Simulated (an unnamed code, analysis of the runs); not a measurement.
# From contact to tunnelling in a linear B chain, part 4 of 4

How fast does the current decay across a gap in a linear B chain?

unnamed code; DFT RPBE, plane waves, PAW; relaxation of a chain's period (the session's first sound run).

So far, transmission at the energy nearest the Fermi level, one spin: step 4 (transmission between the leads, stretch of the bond -0.2 Å) 1.97; step 5 (stretch of the bond 0.3 Å) 1.92; step 7 (stretch of the bond 0.7 Å) 1.49; step 8 (stretch of the bond 1.2 Å) 0.621; step 9 (stretch of the bond 1.8 Å) 0.119.

## Step 12: The open system, stretch of the bond 3.3 Å

Level of this step: DFT RPBE, plane waves, PAW; transmission of a junction in a chain (unnamed code).

The bond is now opened by 3.3 Å, the other bonds kept.

The cell differs from the one that the last finished run ended in (c 27.402 → 28.202 Å).

Contents of input.yaml:

```yaml
crystal:
  lattice:
    - [7.5, 0.0, 0.0]
    - [0.0, 7.5, 0.0]
    - [0.0, 0.0, 28.2018818435]
  atoms:
    - { symbol: B, position: [0.5, 0.5, 0.0] }
    - { symbol: B, position: [0.5, 0.5, 0.055186658] }
    - { symbol: B, position: [0.5, 0.5, 0.110373316] }
    - { symbol: B, position: [0.5, 0.5, 0.165559975] }
    - { symbol: B, position: [0.5, 0.5, 0.220746633] }
    - { symbol: B, position: [0.5, 0.5, 0.275933291] }
    - { symbol: B, position: [0.5, 0.5, 0.331119949] }
    - { symbol: B, position: [0.5, 0.5, 0.386306608] }
    - { symbol: B, position: [0.5, 0.5, 0.558506734] }
    - { symbol: B, position: [0.5, 0.5, 0.613693392] }
    - { symbol: B, position: [0.5, 0.5, 0.668880051] }
    - { symbol: B, position: [0.5, 0.5, 0.724066709] }
    - { symbol: B, position: [0.5, 0.5, 0.779253367] }
    - { symbol: B, position: [0.5, 0.5, 0.834440025] }
    - { symbol: B, position: [0.5, 0.5, 0.889626684] }
    - { symbol: B, position: [0.5, 0.5, 0.944813342] }
kpoints:
  mp_grid: { grid: [1, 1, 5] }
scf:
  occupations: { method: fermi_dirac, width: 0.05 }
hamiltonian:
  xc: rpbe
output:
  transmission:
    e_range: [-2, 2]
    de: 0.035
    kmesh: [1, 1]
    reduced_basis: true
    leads: [[15, 0]]
  dos: { projected: true, e_range: [-4, 3] }
  write_potential: true
  write_density: true
  volumetric_format: npy
```

Command:

```
$ dft run input.yaml --threads 4 --pin off --max-ram 8192MiB --backend cpu --events-out ev --progress --plain --runs-dir out
```

Numbers of over 12 decimals in the logs are rounded to 6 here.

Log:

```text
[...]
Crystal: 16 atoms, lattice volume = 1586.356 Å³
Basis set: ecut = 420 eV, 31071 PW (Γ)
Bands: 40, of which v1, the nominal top of the filled ones, is band 24 counted from 1 (23 counted from 0)
Symmetry: 16 space group operations
[...]
k-points: 3 of 5
[...]
basis      : 497 plane waves across, 35 finite elements along
  points     : 1, standing for a mesh of 1 x 1
[...]
filled         : 34.8 meV over the level at which it is neutral
    channels       : 2.000000e0 a spin
[...]
junction   : crystal 0 to crystal 0, -0.20 to 26.44 Å
    transmission   : 7.901537e-4 a spin
[...]
conductance    : 1.0694e11 S/m² at 300 K (1.0684e11 on every other energy)
[...]
resistance     : 9.3472e0 Ω µm² beyond half of each lead's own
[key lines of the parts left out:]
SCF converged after 14 iterations
Free energy (F): -2481.091923 eV
Fermi energy:    -4.636580 eV
```

Run time: 28 s. Hardware: 4 threads of Intel Xeon Platinum 8259CL at 2.50GHz (Skylake/Cascade Lake), shared host; peak memory 1.7 GiB; 98 s of CPU time.

Transmission, one spin against energy, zero at the Fermi level:

energy (eV), transmission, one spin and a bar:
```
   -2.000    0.00000 
   -1.790    0.00000 
   -1.615    0.00000 
   -1.405    0.00000 
   -1.195    0.00000 
   -0.985    0.00000 
   -0.810    0.00002 #
   -0.600    0.00010 ####
   -0.390    0.00017 ######
   -0.215    0.00041 ##############
   -0.005    0.00079 ############################
    0.030    0.00080 ############################
    0.205    0.00067 ########################
    0.415    0.00049 #################
    0.590    0.00042 ###############
    0.800    0.00043 ###############
    1.010    0.00048 #################
    1.185    0.00055 ###################
    1.395    0.00064 #######################
    1.605    0.00074 ##########################
    1.815    0.00085 ##############################
```

The conductance is 7.8e-4 G₀, with 2 channels a spin open in the lead. The conductance is 0.070 times that of the last run that gave one. The lead's Hamiltonian steps by 94.3 meV, which the program calls too much for a lead. The largest term of the program's error estimate is 18 %.

## Step 13: Transmission, stretch of the bond 4.2 Å

The bond is now opened by 4.2 Å, the other bonds kept.

The cell differs from the one that the last finished run ended in (c 28.202 → 29.102 Å).

input.yaml, the sections that differ from step 12:

```yaml
crystal:
  lattice:
    - [7.5, 0.0, 0.0]
    - [0.0, 7.5, 0.0]
    - [0.0, 0.0, 29.1018818435]
  atoms:
    - { symbol: B, position: [0.5, 0.5, 0.0] }
    - { symbol: B, position: [0.5, 0.5, 0.053479965] }
    - { symbol: B, position: [0.5, 0.5, 0.10695993] }
    - { symbol: B, position: [0.5, 0.5, 0.160439894] }
    - { symbol: B, position: [0.5, 0.5, 0.213919859] }
    - { symbol: B, position: [0.5, 0.5, 0.267399824] }
    - { symbol: B, position: [0.5, 0.5, 0.320879789] }
    - { symbol: B, position: [0.5, 0.5, 0.374359753] }
    - { symbol: B, position: [0.5, 0.5, 0.572160282] }
    - { symbol: B, position: [0.5, 0.5, 0.625640247] }
    - { symbol: B, position: [0.5, 0.5, 0.679120211] }
    - { symbol: B, position: [0.5, 0.5, 0.732600176] }
    - { symbol: B, position: [0.5, 0.5, 0.786080141] }
    - { symbol: B, position: [0.5, 0.5, 0.839560106] }
    - { symbol: B, position: [0.5, 0.5, 0.89304007] }
    - { symbol: B, position: [0.5, 0.5, 0.946520035] }
# kpoints, scf, hamiltonian, output: as in step 12
```

Log:

```text
[...]
Crystal: 16 atoms, lattice volume = 1636.981 Å³
Basis set: ecut = 420 eV, 32017 PW (Γ)
Bands: 40, of which v1, the nominal top of the filled ones, is band 24 counted from 1 (23 counted from 0)
Symmetry: 16 space group operations
[...]
k-points: 3 of 5
[...]
basis      : 497 plane waves across, 36 finite elements along
  points     : 1, standing for a mesh of 1 x 1
[...]
filled         : 31.8 meV over the level at which it is neutral
    channels       : 2.000000e0 a spin
[...]
junction   : crystal 0 to crystal 0, -0.20 to 27.34 Å
    transmission   : 5.381113e-5 a spin
[...]
conductance    : 7.2989e9 S/m² at 300 K (7.2939e9 on every other energy)
[...]
resistance     : 1.3700e2 Ω µm² beyond half of each lead's own
[key lines of the parts left out:]
SCF converged after 16 iterations
Free energy (F): -2481.004199 eV
Fermi energy:    -4.675196 eV
```

It took 26 s on 4 threads; peak memory 1.8 GiB; 92 s of CPU time.

Transmission, one spin against energy, zero at the Fermi level:

| energy (eV) | transmission, one spin |
| --- | --- |
| -2.00 | 0 |
| -1.90 | 0 |
| -1.79 | 0 |
| -1.69 | 0 |
| -1.58 | 0 |
| -1.48 | 0 |
| -1.37 | 0 |
| -1.23 | 0 |
| -1.12 | 0 |
| -1.02 | 0 |
| -0.92 | 3.0e-8 |
| -0.81 | 9.7e-7 |
| -0.70 | 4.7e-6 |
| -0.60 | 6.1e-6 |
| -0.49 | 7.3e-6 |
| -0.39 | 1.1e-5 |
| -0.28 | 1.8e-5 |
| -0.18 | 3.1e-5 |
| -0.07 | 4.7e-5 |
| -0.01 | 5.4e-5 |
| 0.07 | 5.6e-5 |
| 0.17 | 5.1e-5 |
| 0.28 | 4.4e-5 |
| 0.38 | 3.8e-5 |
| 0.48 | 3.5e-5 |
| 0.59 | 3.3e-5 |
| 0.69 | 3.3e-5 |
| 0.80 | 3.5e-5 |
| 0.91 | 3.7e-5 |
| 1.01 | 4.1e-5 |
| 1.11 | 4.5e-5 |
| 1.22 | 5.0e-5 |
| 1.36 | 5.7e-5 |
| 1.47 | 6.3e-5 |
| 1.57 | 6.9e-5 |
| 1.68 | 7.5e-5 |
| 1.78 | 8.3e-5 |
| 1.89 | 9.0e-5 |
| 1.99 | 9.9e-5 |

The conductance is 5.3e-5 G₀, with 2 channels a spin open in the lead. The conductance is 0.068 times that of the last run that gave one. The lead's Hamiltonian steps by 92.4 meV, which the program calls too much for a lead. The largest term of the program's error estimate is 21 %.

## Step 14: The series together

Times are for 4 threads of Intel Xeon Platinum 8259CL at 2.50GHz (Skylake/Cascade Lake), shared host. The runs compared:

| no. | stretch of the bond (Å) | conductance at 300 K (G₀) | time | memory (GiB) |
| --- | --- | --- | --- | --- |
| 1 | -0.2 | 1.970 | 19 s | 1.6 |
| 2 | 0.3 | 1.920 | 20 s | 1.6 |
| 3 | 0.7 | 1.477 | 23 s | 1.6 |
| 4 | 1.2 | 0.6101 | 24 s | 1.6 |
| 5 | 1.8 | 0.1162 | 26 s | 1.6 |
| 6 | 2.5 | 0.01112 | 26 s | 1.7 |
| 7 | 3.3 | 7.76e-4 | 28 s | 1.7 |
| 8 | 4.2 | 5.30e-5 | 26 s | 1.8 |

The runs together. Table of transmission by energy, zero at the Fermi level:

| energy (eV) | -0.2 | 0.3 | 1.2 | 1.8 | 3.3 | 4.2 |
| --- | --- | --- | --- | --- | --- | --- |
| -2.0000 | 0 | 0 | 0 | 0 | 0 | 0 |
| -1.7550 | 0 | 0 | 0 | 0 | 0 | 0 |
| -1.5100 | 0 | 0 | 0 | 0 | 0 | 0 |
| -1.2650 | 0 | 0 | 0 | 0 | 0 | 0 |
| -0.9850 | 0 | 0 | 2.4e-4 | 4.2e-5 | 0 | 0 |
| -0.7400 | 1.86 | 1.67 | 0.182 | 0.0274 | 6.2e-5 | 3.5e-6 |
| -0.4950 | 1.89 | 1.71 | 0.185 | 0.0269 | 1.2e-4 | 7.3e-6 |
| -0.2500 | 1.96 | 1.89 | 0.459 | 0.0782 | 3.4e-4 | 2.2e-5 |
| -0.0750 | 1.97 | 1.93 | 0.635 | 0.122 | 7.0e-4 | 4.7e-5 |
| -0.0400 | 1.97 | 1.92 | 0.634 | 0.122 | 7.6e-4 | 5.1e-5 |
| -0.0050 | 1.97 | 1.92 | 0.621 | 0.119 | 7.9e-4 | 5.4e-5 |
| 0.2400 | 1.95 | 1.86 | 0.410 | 0.0722 | 6.3e-4 | 4.6e-5 |
| 0.4850 | 1.91 | 1.78 | 0.284 | 0.0486 | 4.5e-4 | 3.5e-5 |
| 0.7650 | 1.89 | 1.73 | 0.245 | 0.0429 | 4.2e-4 | 3.4e-5 |
| 1.0100 | 1.88 | 1.72 | 0.247 | 0.0448 | 4.8e-4 | 4.1e-5 |
| 1.2550 | 1.88 | 1.71 | 0.255 | 0.0481 | 5.8e-4 | 5.2e-5 |
| 1.5000 | 1.88 | 1.71 | 0.262 | 0.0511 | 6.9e-4 | 6.5e-5 |
| 1.7450 | 1.87 | 1.71 | 0.267 | 0.0538 | 8.1e-4 | 8.0e-5 |

## Step 15: The trend

This step: exponential fit of the tunnelling conductance (analysis of the runs above).

A straight line through the logarithm tests for exponential decay.

Table of conductance of the junction by stretch of one bond:

| stretch of one bond (Å) | conductance of the junction (G₀) |
| --- | --- |
| 1.800 | 0.116 |
| 2.500 | 0.0111 |
| 3.300 | 7.8e-4 |
| 4.200 | 5.3e-5 |

Least-squares line through the logarithm of the conductance of the junction (ln values against stretch of one bond). The fit:

| slope | intercept | r.m.s. residual | points |
| --- | --- | --- | --- |
| -3.213 | 3.563 | 0.08295 | 4 |

By hand, from the two widest gaps: β = ln(7.8e-4 / 5.3e-5) / 0.9 Å = 2.98 per Å. With G ∝ exp(−2κd), κ = 1.491 Å⁻¹, and a flat barrier of ħ²κ²/2m = 3.81 eV·Å² × κ² = 8.47 eV would give it.

## Step 16: The same system on other settings

This step: DFT RPBE, plane waves, PAW; transmission of a junction in a chain; changed: output.transmission.e_range = [-0.1, 0.1], output.transmission.de = 0.05 (unnamed code).

The atoms of the transmission run (1.2 Å) are kept and the input is varied, to see whether the result depends on it.

Contents of input.yaml:

```yaml
crystal:
  lattice:
    - [7.5, 0.0, 0.0]
    - [0.0, 7.5, 0.0]
    - [0.0, 0.0, 26.1018818435]
  atoms:
    - { symbol: B, position: [0.5, 0.5, 0.0] }
    - { symbol: B, position: [0.5, 0.5, 0.059626644] }
    - { symbol: B, position: [0.5, 0.5, 0.119253288] }
    - { symbol: B, position: [0.5, 0.5, 0.178879932] }
    - { symbol: B, position: [0.5, 0.5, 0.238506576] }
    - { symbol: B, position: [0.5, 0.5, 0.29813322] }
    - { symbol: B, position: [0.5, 0.5, 0.357759864] }
    - { symbol: B, position: [0.5, 0.5, 0.417386508] }
    - { symbol: B, position: [0.5, 0.5, 0.522986848] }
    - { symbol: B, position: [0.5, 0.5, 0.582613492] }
    - { symbol: B, position: [0.5, 0.5, 0.642240136] }
    - { symbol: B, position: [0.5, 0.5, 0.70186678] }
    - { symbol: B, position: [0.5, 0.5, 0.761493424] }
    - { symbol: B, position: [0.5, 0.5, 0.821120068] }
    - { symbol: B, position: [0.5, 0.5, 0.880746712] }
    - { symbol: B, position: [0.5, 0.5, 0.940373356] }
kpoints:
  mp_grid: { grid: [1, 1, 5] }
scf:
  occupations: { method: fermi_dirac, width: 0.05 }
hamiltonian:
  xc: rpbe
output:
  transmission:
    e_range: [-0.1, 0.1]
    de: 0.05
    kmesh: [1, 1]
    reduced_basis: true
    leads: [[15, 0]]
  dos: { projected: true, e_range: [-4, 3] }
  write_potential: true
  write_density: true
  volumetric_format: npy
```

Log:

```text
[...]
Crystal: 16 atoms, lattice volume = 1468.231 Å³
Basis set: ecut = 420 eV, 28735 PW (Γ)
Bands: 40, of which v1, the nominal top of the filled ones, is band 24 counted from 1 (23 counted from 0)
Symmetry: 16 space group operations
[...]
k-points: 3 of 5
[...]
SCF iter   1: F=—  HF=-2483.788563 eV  |F-HF|=—  |Δ(HF+E_count)|=         —  Δρ=5.92e-3  dr2=2.95e0  ethr=1.77e-3  ⟨swp⟩=8.7  Hψ=644  notcnv=0  defer=4
[...]
SCF iter   9: F=-2483.537464 eV  HF=-2483.537464 eV  |F-HF|=1.31e-8  |Δ(HF+E_count)|=   4.56e-8  Δρ=1.20e-6  dr2=4.42e-8  ethr=2.08e-10  ⟨swp⟩=25.3  Hψ=764  notcnv=0
SCF 1 converged in 9 iterations: F = -2483.537464 eV  dr2 = 4.42e-8
[...]
transmission: 33 of 198 steps passed
transmission: 66 of 198 steps passed
[...]
transmission: 198 of 198 steps passed
[...]
SCF converged after 9 iterations
Free energy (F): -2483.537464 eV
[...]
Internal energy: -2483.480537 eV  (E = F + TS)
E sigma→0 (E₀):  -2483.509000 eV
Entropy (-TS):   -0.056927 eV (-3.558 meV/atom)
Fermi energy:    -4.450848 eV
[...]
--- Band table (eV) ---
  k-point 0: bands = [... 20 lower, -4.9985, -4.9985, -4.5707, -4.5707, -4.3369, -4.3369, -3.6350, -3.6350, ... 12 higher]
  k-point 1: bands = [... 20 lower, -4.9779, -4.9779, -4.6150, -4.6150, -4.2847, -4.2847, -3.6857, -3.6857, ... 12 higher]
  k-point 2: bands = [... 20 lower, -4.9419, -4.9419, -4.6756, -4.6756, -4.2082, -4.2082, -3.7659, -3.7659, ... 12 higher]
--- Transmission ---
  basis      : 497 plane waves across, 33 finite elements along
  points     : 1, standing for a mesh of 1 x 1
[...]
channels       : 2.000000e0 a spin
    conductance    : none, the energies end too early or step too widely for 300 K: set another output.transmission.e_range or a lower de, or, where they end at an eighth of basis.ecutwfc, a higher one
  junction   : crystal 0 to crystal 0, -0.20 to 24.34 Å
    transmission   : 6.178154e-1 a spin
[...]
```

It took 11 s on 4 threads; peak memory 1.6 GiB.

This step gave:

```
energy at zero smearing                                      : -2483.5090 eV
transmission at the energy nearest the Fermi level, one spin : 0.6178
step of the lead's Hamiltonian                               : 94.9 meV
```

Table of transmission, one spin by energy, zero at the Fermi level:

| energy (eV) | transmission, one spin |
| --- | --- |
| -0.1000 | 0.628 |
| -0.0500 | 0.635 |
| 0.0000 | 0.618 |
| 0.0500 | 0.582 |
| 0.1000 | 0.537 |

It took 11 s against 24 s for the run it varies; the program gives no conductance for this window, step and temperature, so that result is lost.

The two runs compared:

| quantity | this run | the run it varies | difference |
| --- | --- | --- | --- |
| transmission at the energy nearest the Fermi level, one spin | 0.61782 | 0.62052 | -0.00270 |

At the Fermi level the transmission is 0.618.

## Step 17: A repeat with changed settings

This step: DFT RPBE, plane waves, PAW; transmission of a junction in a chain; changed: basis.ecutwfc = "40.4 Ry", kpoints.mp_grid.grid = [1, 1, 4] (unnamed code).

The atoms of the transmission run (1.2 Å) are kept and the input is varied, to see whether the result depends on it.

Changes to input.yaml since step 16:

```diff
@@ -23,3 +23,3 @@
 kpoints:
-  mp_grid: { grid: [1, 1, 5] }
+  mp_grid: { grid: [1, 1, 4] }
 scf:
@@ -30,4 +30,4 @@
   transmission:
-    e_range: [-0.1, 0.1]
-    de: 0.05
+    e_range: [-2, 2]
+    de: 0.035
     kmesh: [1, 1]
@@ -39 +39,3 @@
   volumetric_format: npy
+basis:
+  ecutwfc: "40.4 Ry"
```

Log:

```text
[...]
Crystal: 16 atoms, lattice volume = 1468.231 Å³
Basis set: ecut = 549.670002 eV, 43019 PW (Γ)
Bands: 40, of which v1, the nominal top of the filled ones, is band 24 counted from 1 (23 counted from 0)
Symmetry: 16 space group operations
[...]
k-points: 3 of 4
[...]
SCF iter   1: F=—  HF=-2483.806791 eV  |F-HF|=—  |Δ(HF+E_count)|=         —  Δρ=5.93e-3  dr2=2.96e0  ethr=1.77e-3  ⟨swp⟩=9.0  Hψ=643  notcnv=0  defer=3
[...]
SCF iter   9: F=-2483.556826 eV  HF=-2483.556826 eV  |F-HF|=1.77e-8  |Δ(HF+E_count)|=   1.06e-8  Δρ=1.11e-6  dr2=3.76e-8  ethr=2.08e-10  ⟨swp⟩=24.0  Hψ=880  notcnv=0
SCF 1 converged in 9 iterations: F = -2483.556826 eV  dr2 = 3.76e-8
[...]
transmission: 38 of 228 steps passed
transmission: 76 of 228 steps passed
[...]
transmission: 228 of 228 steps passed
[...]
SCF converged after 9 iterations
Free energy (F): -2483.556826 eV
[...]
Internal energy: -2483.499614 eV  (E = F + TS)
E sigma→0 (E₀):  -2483.528220 eV
Entropy (-TS):   -0.057212 eV (-3.576 meV/atom)
Fermi energy:    -4.451095 eV
[...]
--- Band table (eV) ---
  k-point 0: bands = [... 20 lower, -4.9986, -4.9986, -4.5708, -4.5708, -4.3371, -4.3371, -3.6352, -3.6352, ... 12 higher]
  k-point 1: bands = [... 20 lower, -4.9685, -4.9685, -4.6326, -4.6326, -4.2635, -4.2635, -3.7079, -3.7079, ... 12 higher]
  k-point 2: bands = [... 20 lower, -4.9352, -4.9352, -4.6860, -4.6860, -4.1949, -4.1949, -3.7804, -3.7804, ... 12 higher]
--- Transmission ---
  basis      : 657 plane waves across, 38 finite elements along
  points     : 1, standing for a mesh of 1 x 1
[...]
filled         : 73.5 meV over the level at which it is neutral
    channels       : 2.000000e0 a spin
[...]
junction   : crystal 0 to crystal 0, -0.20 to 24.34 Å
    transmission   : 6.209683e-1 a spin
[...]
conductance    : 8.4098e13 S/m² at 300 K (8.3983e13 on every other energy)
[...]
resistance     : 8.2611e-3 Ω µm² beyond half of each lead's own
```

The job ended after 40 s (4 threads; peak memory 2.2 GiB).

Residual by cycle:

cycle, log10 residual and a bar from the least value:
```
        1        0.5 #############################
        2        0.7 ##############################
        3       -1.3 #######################
        4       -2.4 ###################
        5       -3.5 ##############
        6       -4.2 ############
        7       -5.3 ########
        8       -6.2 #####
        9       -7.4
```

The run finished with changed settings (basis.ecutwfc = "40.4 Ry" and kpoints.mp_grid.grid = [1, 1, 4]); it serves as a test.

## Step 18: Results

* conductance, bond stretched by -0.2 Å: 1.97 G₀
* conductance, bond stretched by 0.3 Å: 1.92 G₀
* conductance, bond stretched by 0.7 Å: 1.48 G₀
* conductance, bond stretched by 1.2 Å: 0.610 G₀
* conductance, bond stretched by 1.8 Å: 0.116 G₀
* conductance, bond stretched by 2.5 Å: 0.0111 G₀
* conductance, bond stretched by 3.3 Å: 7.8e-4 G₀
* conductance, bond stretched by 4.2 Å: 5.3e-5 G₀
* mean slope of −ln G over the 4 widest gaps: 3.21 per Å, one decade in 0.72 Å

In words: The conductance falls from 1.97 G₀ to 5.3e-5 G₀ as the bond goes from -0.2 to 4.2 Å of stretch. If the last points tunnel through a flat barrier, the slope of 3.21 per Å, fitted over the 4 widest gaps, answers to an apparent barrier of 9.8 eV; this is no work function, since the chain's confinement and orbital character enter. The other bonds were kept at the relaxed length, so the jump to contact of a real chain is absent. Transport is coherent and elastic here: the atoms are frozen, so scattering by vibrations plays no part. In 9 runs the program finds the step of the lead's Hamiltonian too large, so longer leads may change the transmission. One term of the program's error estimate for a conductance, of a junction or of the perfect wire, reaches 22 % in this session. The lead's cell of one atom keeps the chain straight and evenly spaced; a zigzag or dimerised form may lie lower.

[Logs are printed without paths, hosts, clocks, repeated set-up lines and the standing remarks that a program may print on its own settings, such as how far it seeks lower states.]

[Hosts, paths, dates, database ids (printed as entryN), source tags and the programs' standing remarks are cut or masked in the printed files.]
